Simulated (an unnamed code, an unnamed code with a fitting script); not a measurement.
# AlN (F-43m): converging an RPA energy

Wanted: convergence and cost of the RPA correlation energy of AlN (F-43m).

Calculated with the unnamed code; EXX+RPA on LDA, plane waves, norm-conserving pseudopotentials.

## Step 1: Set-up

It takes space group F-43m (No. 216, cubic). The conventional cell has a = 4.368 Å, b = 4.368 Å, c = 4.368 Å, α = 90.00°, β = 90.00°, γ = 90.00°. Nearest to Al lie 4 N at 1.89 Å. N has 4 Al at 1.89 Å nearest. Farther neighbours and most contacts between anions are not listed.

The cell and positions are those that the Materials Project relaxed with its own functionals (PBE, PBE+U or r2SCAN), kept fixed. This is not the form that AlN usually takes at ambient conditions. The program's search for lower electronic states was switched off, so nothing shows that the state found is the lowest.

## Step 2: Base settings, 4×4×4 mesh, cutoffs to 160 eV, 95 empty bands

The RPA correlation energy is summed at several response cutoffs, since it converges slowly from above.

input.yaml

```yaml
crystal:
  lattice:
    - [0.0, 2.18399356, 2.18399356]
    - [2.18399356, 0.0, 2.18399356]
    - [2.18399356, 2.18399356, 0.0]
  atoms:
    - { symbol: Al, position: [0.0, 0.0, 0.0] }
    - { symbol: "N", position: [0.25, 0.25, 0.25] }
kpoints:
  mp_grid: { grid: [4, 4, 4] }
hamiltonian:
  xc: lda
  pseudopotentials: { kind: nc, xc_functional: pbe }
scf:
  occupations: { method: fixed }
  lower_state_search: "off"
  convergence: { dr2_threshold: 1.0e-09 }
output:
  rpa_energy:
    ecut_chi_ladder: [96, 112, 128, 144, 160]
    long_wavelength: optical_limit
    n_empty_bands: 95
basis:
  ecutwfc: 1240.0
  xc_grid: 3
```

Run with:

```console
dft run input.yaml --threads 8 --pin off --max-ram 18432MiB --backend cpu --events-out ev --progress --plain --runs-dir out
```

The log of the run:

```text
Engine: dft, aarch64-unknown-linux-gnu
Pseudopotentials: kind: nc
Pseudopotential: Al, nc, valence charge 3, recommended cutoff 544.227725 eV (normal), Al.nc.paw
Pseudopotential: N, nc, valence charge 5, recommended cutoff 1240 eV (normal), N.nc.paw
Functional definition: SPW92
  exchange = slater_x
  correlation = pw_c
Crystal: 2 atoms, lattice volume = 20.835 Å³
Basis set: ecut = 1240 eV, 2085 PW (Γ), exchange–correlation on 108×108×108 points (27 copies of the dense FFT grid, shifted against one another)
Bands: 8, of which v1, the nominal top of the filled ones, is band 4 counted from 1 (3 counted from 0)
Symmetry: 24 space group operations
Space group: F-43m (ITA 216), of the structure as read, at distance tolerance 2.8e-5 Å
k-points: 8 of 64 (time reversal used)
Non-local potential: Al, projectors of the file, l = 0: 2, l = 1: 2, l = 2: 2
Non-local potential: N, projectors of the file, l = 0: 2, l = 1: 2
Initial density: superposition of atomic densities (chi_scale 0.1, normalization cell, long waves kept (reshape's long-wave potential 0.00 eV rms))
Initial wavefunctions: pseudopotential atomic-orbital guess
Functional: x = slater, c = lda
SCF iter   1: F=—  HF=-461.195424 eV  |F-HF|=—  |Δ(HF+E_count)|=         —  Δρ=1.33e-1  dr2=4.37e0  ethr=3.10e-3  ⟨swp⟩=5.2  Hψ=453  notcnv=0  defer=14
preconditioner: auto → none  [insulator: Δε(μ)=5.351 eV  Ē_g=16.447 eV  n_scr=0 (ndim 8)  ℏωp=23.0 eV  f_vac=0.000  ε∞_Penn≈3.0]
SCF iter   2: F=—  HF=-460.066191 eV  |F-HF|=—  |Δ(HF+E_count)|=    1.13e0  Δρ=7.35e-2  dr2=6.70e-1  ethr=3.10e-3  ⟨swp⟩=3.1  Hψ=210  notcnv=0  defer=14
SCF iter   3: F=—  HF=-459.877886 eV  |F-HF|=—  |Δ(HF+E_count)|=   1.88e-1  Δρ=2.08e-2  dr2=4.76e-2  ethr=3.10e-3  ⟨swp⟩=2.6  Hψ=146  notcnv=0  defer=10
SCF iter   4: F=—  HF=-459.865837 eV  |F-HF|=—  |Δ(HF+E_count)|=   1.20e-2  Δρ=9.28e-4  dr2=4.54e-5  ethr=5.95e-4  ⟨swp⟩=1.9  Hψ=84  notcnv=0  defer=12
SCF iter   5: F=—  HF=-459.865858 eV  |F-HF|=—  |Δ(HF+E_count)|=   2.11e-5  Δρ=2.22e-4  dr2=2.38e-6  ethr=5.67e-7  ⟨swp⟩=2.0  Hψ=104  notcnv=0  defer=14
SCF iter   6: F=—  HF=-459.865858 eV  |F-HF|=—  |Δ(HF+E_count)|=   3.25e-7  Δρ=1.87e-5  dr2=2.62e-8  ethr=2.97e-8  ⟨swp⟩=1.0  Hψ=64  notcnv=0  defer=1
SCF iter   7: F=-459.865858 eV  HF=-459.865858 eV  |F-HF|=2.32e-10  |Δ(HF+E_count)|=   9.39e-9  Δρ=4.12e-6  dr2=9.99e-10  ethr=1.25e-11  ⟨swp⟩=4.1  Hψ=292  notcnv=0
SCF 1 converged in 7 iterations: F = -459.865858 eV  dr2 = 9.99e-10
NSCF: frozen V_eff on 8 k-points
EXX+RPA screening: q 1/8 (q-point 5)
EXX+RPA screening: q 2/8 (q-point 6)
EXX+RPA screening: q 3/8 (q-point 2)
EXX+RPA screening: q 4/8
EXX+RPA screening: q 5/8 (q-point 8)
EXX+RPA screening: q 6/8 (q-point 3)
EXX+RPA screening: q 7/8
EXX+RPA screening: q 8/8 (q-point 1)
NSCF: frozen V_eff on 1 k-points
SCF converged after 7 iterations
Free energy (F): -459.865858 eV
Harris-Foulkes:  -459.865858 eV  (|F-HF|=2.32e-10)
Internal energy: -459.865858 eV  (E = F + TS)
E sigma→0 (E₀):  -459.865858 eV
Fermi energy:    6.735213 eV
--- Per-component energies (eV) ---
  E_band       = 13.029416
  E_kinetic    = 228.248816
  E_local      = -234.226393  (includes V_loc(G=0)·N_el)
  E_nonlocal   = -4.745569
  E_hartree    = 75.991731
  E_xc         = -228.530889
  E_vxc        = -128.230578  (∫ρ·V_xc dr)
  E_ewald      = -296.603555
  E_smearing   = -0.000000  (= −TS)
  E_closure    = 0.000000  (closes the sum)
  Σ components = -459.865858   (vs F -459.865858, Δ=0.00e0)
--- Band table (eV; the first three rows and the last of 8) ---
  k-point 0: bands = ["-8.3206", "6.7352", "6.7352", "6.7352", "10.7564", "19.0012", "19.0012", "19.0012"]
  k-point 1: bands = ["-7.4557", "3.3951", "6.4709", "6.4709", "13.0265", "17.4768", "18.7991", "18.7991"]
  k-point 2: bands = ["-6.2280", "0.7510", "6.2404", "6.2404", "13.8370", "16.5123", "17.6369", "17.6369"]
  k-point 7: bands = ["-5.5177", "2.8289", "3.2151", "3.9614", "12.6767", "17.9732", "18.4618", "18.6499"]
--- EXX+RPA: 4×4×4 mesh (8 irreducible q, 154/512 k–q pairs), 99 bands' worth read of 104 solved (the sum completed by the states above those read; Γ's head and wings end at those read), 4 occupied, 12 frequency nodes, the response taken to reach 665.8 eV, pair-density box ratio 4, q→0 included in E_x (Coulomb truncated on the Wigner–Seitz cell) and E_c (k·p head, wings) ---
  smallest occupied→empty transition 3.145e0 eV, smallest direct gap 4.021e0 eV
  indirect gap at most 3.145e0 eV, over 8 k-points of the mesh
  bands read: the sum over 99 bands ends inside a degenerate multiplet in 3 slots, whose members it reads at an even weight; the widest, k=0: bands 98 to 100 (counted from 1) at 2/3 each
  E_x                     =       -85.086051 eV
  E_xc[n_v+n_c], E_xc[n_v] =      -228.530887, -92.887442 eV (parent functional, the pass's orbitals; any nonlocal part keeps n_c)
  E_c ladder  E_cut^χ (eV)   ⟨N_G⟩      E_cut^sphere (eV)      E_c (eV)
                   96.00       42.8             93.58         -9.989667
                  112.00       57.0            113.21        -10.666813
                  128.00       68.5            127.93        -11.058103
                  144.00       81.4            143.58        -11.395664
                  160.00       96.6            160.96        -11.695359
  E_c(E_cut→∞)            =       -13.001183 ± 0.075058 eV  (E_cut^-3/2 fit over 5 rungs)
  S(q), 6 of 7 wave vectors   |q| (1/Å)       S_0(q)   S_0 (bands read)   S_RPA(q)   (top rung; structure_factors; the frequency nodes sum S_0 to within 1.8e-8)
    ( 0.0000,  0.0000,  0.2500)    0.62287     0.090472           0.090239   0.047706
    ( 0.0000,  0.2500,  0.2500)    0.71923     0.117253           0.116943   0.063197
    ( 0.0000,  0.2500, -0.2500)    1.01715     0.205011           0.204361   0.119996
    ( 0.0000,  0.2500,  0.5000)    1.19271     0.258621           0.257707   0.159077
    ( 0.0000,  0.0000,  0.5000)    1.24574     0.270933           0.269919   0.168874
    ( 0.0000,  0.5000,  0.5000)    1.43846     0.331536           0.330158   0.217629
  core–valence xc dropped  : E_EXX =      -316.421022 eV   E_EXX+RPA =      -329.422204 eV
  core–valence xc semilocal: E_EXX =      -452.064467 eV   E_EXX+RPA =      -465.065649 eV
```

The job ended after 3.1 s (8 threads of Arm Neoverse V1, shared host; peak memory 0.65 GiB).

Numbers from this step:

| Item | Value |
| --- | --- |
| exact exchange energy | -85.0861 eV |
| RPA correlation energy | -13.00 eV |

Extrapolated from these cutoffs, the correlation energy is -6.50 eV per atom (fit error 0.04); such a limit moves with the range of cutoffs.

RPA ladder, by row:

```tsv
response cutoff (eV)	mean plane waves	sphere-equivalent cutoff (eV)	correlation energy (eV)
96	42.83	93.58	-9.99
112	56.98	113.2	-10.67
128	68.45	127.9	-11.06
144	81.39	143.6	-11.4
160	96.61	161	-11.7
```

## Step 3: Base settings, 4×4×4 mesh, cutoffs to 160 eV, 100 empty bands, volume +5 %

The cell differs from the one that the last finished run ended in (a 3.089 → 3.139 Å, b 3.089 → 3.139 Å, c 3.089 → 3.139 Å).

input.yaml, the sections that differ from step 2:

```yaml
crystal:
  lattice:
    - [0.0, 2.2198030977, 2.2198030977]
    - [2.2198030977, 0.0, 2.2198030977]
    - [2.2198030977, 2.2198030977, 0.0]
  atoms:
    - { symbol: Al, position: [0.0, 0.0, 0.0] }
    - { symbol: "N", position: [0.25, 0.25, 0.25] }
output:
  rpa_energy:
    ecut_chi_ladder: [96, 112, 128, 144, 160]
    long_wavelength: optical_limit
    n_empty_bands: 100
# kpoints, hamiltonian, scf, basis: as in step 2
```

The log of the run:

```text
[...]
Crystal: 2 atoms, lattice volume = 21.876 Å³
Basis set: ecut = 1240 eV, 2109 PW (Γ), exchange–correlation on 120×120×120 points (27 copies of the dense FFT grid, shifted against one another)
Bands: 8, of which v1, the nominal top of the filled ones, is band 4 counted from 1 (3 counted from 0)
Symmetry: 24 space group operations
[...]
k-points: 8 of 64 (time reversal used)
[...]
( 0.0000,  0.2500, -0.2500)    1.00074     0.204586           0.203964   0.119074
    ( 0.0000,  0.2500,  0.5000)    1.17347     0.258013           0.257136   0.157871
    ( 0.0000,  0.0000,  0.5000)    1.22565     0.270028           0.269053   0.167529
    ( 0.0000,  0.5000,  0.5000)    1.41526     0.330683           0.329359   0.216013
  core–valence xc dropped  : E_EXX =      -316.446423 eV   E_EXX+RPA =      -329.515234 eV
  core–valence xc semilocal: E_EXX =      -451.955546 eV   E_EXX+RPA =      -465.024357 eV
[key lines of the parts left out:]
SCF converged after 7 iterations
Free energy (F): -459.816745 eV
Fermi energy:    6.238180 eV
```

It took 4 s on 8 threads; peak memory 0.7 GiB.

This step gave:

| Item | Value |
| --- | --- |
| exact exchange energy | -84.2320 eV |
| RPA correlation energy | -13.07 eV |

Extrapolated from these cutoffs, the correlation energy is -6.53 eV per atom (fit error 0.03); such a limit moves with the range of cutoffs.

RPA ladder, by row:

```tsv
response cutoff (eV)	mean plane waves	sphere-equivalent cutoff (eV)	correlation energy (eV)
96	46.48	95.67	-10.16
112	58.11	111	-10.68
128	72.58	128.8	-11.15
144	87.14	145.5	-11.5
160	99.61	159	-11.73
```

## Step 4: Response cutoff, 4×4×4 mesh, cutoffs to 90 eV, 40 empty bands

input.yaml, the sections that differ from step 3:

```yaml
crystal:
  lattice:
    - [0.0, 2.18399356, 2.18399356]
    - [2.18399356, 0.0, 2.18399356]
    - [2.18399356, 2.18399356, 0.0]
  atoms:
    - { symbol: Al, position: [0.0, 0.0, 0.0] }
    - { symbol: "N", position: [0.25, 0.25, 0.25] }
output:
  rpa_energy:
    ecut_chi_ladder: [54, 63, 72, 81, 90]
    long_wavelength: optical_limit
    n_empty_bands: 40
# kpoints, hamiltonian, scf, basis: as in step 3
```

The log of the run:

```text
[...]
Crystal: 2 atoms, lattice volume = 20.835 Å³
Basis set: ecut = 1240 eV, 2085 PW (Γ), exchange–correlation on 108×108×108 points (27 copies of the dense FFT grid, shifted against one another)
Bands: 8, of which v1, the nominal top of the filled ones, is band 4 counted from 1 (3 counted from 0)
Symmetry: 24 space group operations
[...]
k-points: 8 of 64 (time reversal used)
[...]
( 0.0000,  0.2500, -0.2500)    1.01715     0.205011           0.202334   0.120113
    ( 0.0000,  0.2500,  0.5000)    1.19271     0.258621           0.254752   0.159224
    ( 0.0000,  0.0000,  0.5000)    1.24574     0.270933           0.266708   0.169018
    ( 0.0000,  0.5000,  0.5000)    1.43846     0.331536           0.325416   0.217822
  core–valence xc dropped  : E_EXX =      -316.421021 eV   E_EXX+RPA =      -328.112960 eV
  core–valence xc semilocal: E_EXX =      -452.064467 eV   E_EXX+RPA =      -463.756405 eV
[key lines of the parts left out:]
SCF converged after 7 iterations
Free energy (F): -459.865858 eV
Fermi energy:    6.735213 eV
```

Wall time 1.9 s (8 threads); peak memory 0.39 GiB; 11 s of CPU time.

This step gave:

| Property | Result |
| --- | --- |
| exact exchange energy | -85.0861 eV |
| RPA correlation energy | -11.69 eV |

Extrapolated from these cutoffs, the correlation energy is -5.85 eV per atom (fit error 0.07); such a limit moves with the range of cutoffs.

## Step 5: Response cutoff, 4×4×4 mesh, cutoffs to 90 eV, 42 empty bands, volume +5 %

input.yaml, the sections that differ from step 4:

```yaml
crystal:
  lattice:
    - [0.0, 2.2198030977, 2.2198030977]
    - [2.2198030977, 0.0, 2.2198030977]
    - [2.2198030977, 2.2198030977, 0.0]
  atoms:
    - { symbol: Al, position: [0.0, 0.0, 0.0] }
    - { symbol: "N", position: [0.25, 0.25, 0.25] }
output:
  rpa_energy:
    ecut_chi_ladder: [54, 63, 72, 81, 90]
    long_wavelength: optical_limit
    n_empty_bands: 42
# kpoints, hamiltonian, scf, basis: as in step 4
```

The log of the run:

```text
[...]
Crystal: 2 atoms, lattice volume = 21.876 Å³
Basis set: ecut = 1240 eV, 2109 PW (Γ), exchange–correlation on 120×120×120 points (27 copies of the dense FFT grid, shifted against one another)
Bands: 8, of which v1, the nominal top of the filled ones, is band 4 counted from 1 (3 counted from 0)
Symmetry: 24 space group operations
[...]
k-points: 8 of 64 (time reversal used)
[...]
( 0.0000,  0.2500, -0.2500)    1.00074     0.204586           0.202021   0.119197
    ( 0.0000,  0.2500,  0.5000)    1.17347     0.258013           0.254316   0.158023
    ( 0.0000,  0.0000,  0.5000)    1.22565     0.270028           0.265985   0.167697
    ( 0.0000,  0.5000,  0.5000)    1.41526     0.330683           0.324863   0.216215
  core–valence xc dropped  : E_EXX =      -316.446423 eV   E_EXX+RPA =      -328.122881 eV
  core–valence xc semilocal: E_EXX =      -451.955546 eV   E_EXX+RPA =      -463.632003 eV
[key lines of the parts left out:]
SCF converged after 7 iterations
Free energy (F): -459.816745 eV
Fermi energy:    6.238180 eV
```

The job ended after 2 s (8 threads; peak memory 0.41 GiB).

Numbers from this step:

```
exact exchange energy  : -84.2320 eV
RPA correlation energy : -11.68 eV
```

Extrapolated from these cutoffs, the correlation energy is -5.84 eV per atom (fit error 0.08); such a limit moves with the range of cutoffs.

## Step 6: Response cutoff, 4×4×4 mesh, cutoffs to 240 eV, 175 empty bands

input.yaml, the sections that differ from step 5:

```yaml
crystal:
  lattice:
    - [0.0, 2.18399356, 2.18399356]
    - [2.18399356, 0.0, 2.18399356]
    - [2.18399356, 2.18399356, 0.0]
  atoms:
    - { symbol: Al, position: [0.0, 0.0, 0.0] }
    - { symbol: "N", position: [0.25, 0.25, 0.25] }
output:
  rpa_energy:
    ecut_chi_ladder: [144, 168, 192, 216, 240]
    long_wavelength: optical_limit
    n_empty_bands: 175
# kpoints, hamiltonian, scf, basis: as in step 5
```

The log of the run:

```text
[...]
Crystal: 2 atoms, lattice volume = 20.835 Å³
Basis set: ecut = 1240 eV, 2085 PW (Γ), exchange–correlation on 108×108×108 points (27 copies of the dense FFT grid, shifted against one another)
Bands: 8, of which v1, the nominal top of the filled ones, is band 4 counted from 1 (3 counted from 0)
Symmetry: 24 space group operations
[...]
k-points: 8 of 64 (time reversal used)
[...]
( 0.0000,  0.2500, -0.2500)    1.01715     0.205011           0.204766   0.119961
    ( 0.0000,  0.2500,  0.5000)    1.19271     0.258621           0.258278   0.159033
    ( 0.0000,  0.0000,  0.5000)    1.24574     0.270933           0.270558   0.168822
    ( 0.0000,  0.5000,  0.5000)    1.43846     0.331536           0.331020   0.217550
  core–valence xc dropped  : E_EXX =      -316.421021 eV   E_EXX+RPA =      -329.830669 eV
  core–valence xc semilocal: E_EXX =      -452.064467 eV   E_EXX+RPA =      -465.474114 eV
[key lines of the parts left out:]
SCF converged after 7 iterations
Free energy (F): -459.865858 eV
Fermi energy:    6.735213 eV
```

Run time: 6.9 s. Hardware: 8 threads; peak memory 1.1 GiB; 45 s of CPU time.

This step gave:

| Item | Value |
| --- | --- |
| exact exchange energy | -85.0861 eV |
| RPA correlation energy | -13.41 eV |

Extrapolated from these cutoffs, the correlation energy is -6.70 eV per atom (fit error 0.01); such a limit moves with the range of cutoffs.

## Step 7: Response cutoff, 4×4×4 mesh, cutoffs to 240 eV, 184 empty bands, volume +5 %

input.yaml, the sections that differ from step 6:

```yaml
crystal:
  lattice:
    - [0.0, 2.2198030977, 2.2198030977]
    - [2.2198030977, 0.0, 2.2198030977]
    - [2.2198030977, 2.2198030977, 0.0]
  atoms:
    - { symbol: Al, position: [0.0, 0.0, 0.0] }
    - { symbol: "N", position: [0.25, 0.25, 0.25] }
output:
  rpa_energy:
    ecut_chi_ladder: [144, 168, 192, 216, 240]
    long_wavelength: optical_limit
    n_empty_bands: 184
# kpoints, hamiltonian, scf, basis: as in step 6
```

The log of the run:

```text
[...]
Crystal: 2 atoms, lattice volume = 21.876 Å³
Basis set: ecut = 1240 eV, 2109 PW (Γ), exchange–correlation on 120×120×120 points (27 copies of the dense FFT grid, shifted against one another)
Bands: 8, of which v1, the nominal top of the filled ones, is band 4 counted from 1 (3 counted from 0)
Symmetry: 24 space group operations
[...]
k-points: 8 of 64 (time reversal used)
[...]
( 0.0000,  0.2500, -0.2500)    1.00074     0.204586           0.204351   0.119038
    ( 0.0000,  0.2500,  0.5000)    1.17347     0.258013           0.257684   0.157825
    ( 0.0000,  0.0000,  0.5000)    1.22565     0.270028           0.269668   0.167489
    ( 0.0000,  0.5000,  0.5000)    1.41526     0.330683           0.330188   0.215932
  core–valence xc dropped  : E_EXX =      -316.446423 eV   E_EXX+RPA =      -329.905810 eV
  core–valence xc semilocal: E_EXX =      -451.955546 eV   E_EXX+RPA =      -465.414933 eV
[key lines of the parts left out:]
SCF converged after 7 iterations
Free energy (F): -459.816745 eV
Fermi energy:    6.238180 eV
```

The job ended after 7.6 s (8 threads; peak memory 1.3 GiB; 49 s of CPU time).

This step gave:

```
exact exchange energy  : -84.2320 eV
RPA correlation energy : -13.46 eV
```

Extrapolated from these cutoffs, the correlation energy is -6.73 eV per atom (fit error 0.01); such a limit moves with the range of cutoffs.

## Step 8: Bands, 4×4×4 mesh, cutoffs to 160 eV, 12 empty bands

input.yaml, the sections that differ from step 7:

```yaml
crystal:
  lattice:
    - [0.0, 2.18399356, 2.18399356]
    - [2.18399356, 0.0, 2.18399356]
    - [2.18399356, 2.18399356, 0.0]
  atoms:
    - { symbol: Al, position: [0.0, 0.0, 0.0] }
    - { symbol: "N", position: [0.25, 0.25, 0.25] }
output:
  rpa_energy:
    ecut_chi_ladder: [96, 112, 128, 144, 160]
    long_wavelength: optical_limit
    n_empty_bands: 12
# kpoints, hamiltonian, scf, basis: as in step 7
```

The log of the run:

```text
[...]
Crystal: 2 atoms, lattice volume = 20.835 Å³
Basis set: ecut = 1240 eV, 2085 PW (Γ), exchange–correlation on 108×108×108 points (27 copies of the dense FFT grid, shifted against one another)
Bands: 8, of which v1, the nominal top of the filled ones, is band 4 counted from 1 (3 counted from 0)
Symmetry: 24 space group operations
[...]
k-points: 8 of 64 (time reversal used)
[...]
( 0.0000,  0.2500, -0.2500)    1.01715     0.205011           0.188295   0.119847
    ( 0.0000,  0.2500,  0.5000)    1.19271     0.258621           0.232663   0.158871
    ( 0.0000,  0.0000,  0.5000)    1.24574     0.270933           0.242078   0.168654
    ( 0.0000,  0.5000,  0.5000)    1.43846     0.331536           0.285868   0.217322
  core–valence xc dropped  : E_EXX =      -316.421022 eV   E_EXX+RPA =      -329.552291 eV
  core–valence xc semilocal: E_EXX =      -452.064467 eV   E_EXX+RPA =      -465.195736 eV
[key lines of the parts left out:]
SCF converged after 7 iterations
Free energy (F): -459.865858 eV
Fermi energy:    6.735213 eV
```

Wall time 1.6 s (8 threads); peak memory 0.3 GiB.

Numbers from this step:

```yaml
exact_exchange_energy: -85.0861 eV
rpa_correlation_energy: -13.13 eV
```

Extrapolated from these cutoffs, the correlation energy is -6.57 eV per atom (fit error 0.04); such a limit moves with the range of cutoffs.

(Part 1 of 4 ends here.)

[Paths, hosts, dates, memory and timing lines, banners, echoed tables and standing remarks are left out of the program output.]

[Logs are printed without paths, hosts, clocks, repeated set-up lines and the standing remarks that a program may print on its own settings, such as how far it seeks lower states.]

[Runs of the session that timed out or met a known fault of the program may be left out.]

[Hosts, paths, dates, database ids (printed as entryN), source tags and the programs' standing remarks are cut or masked in the printed files.]
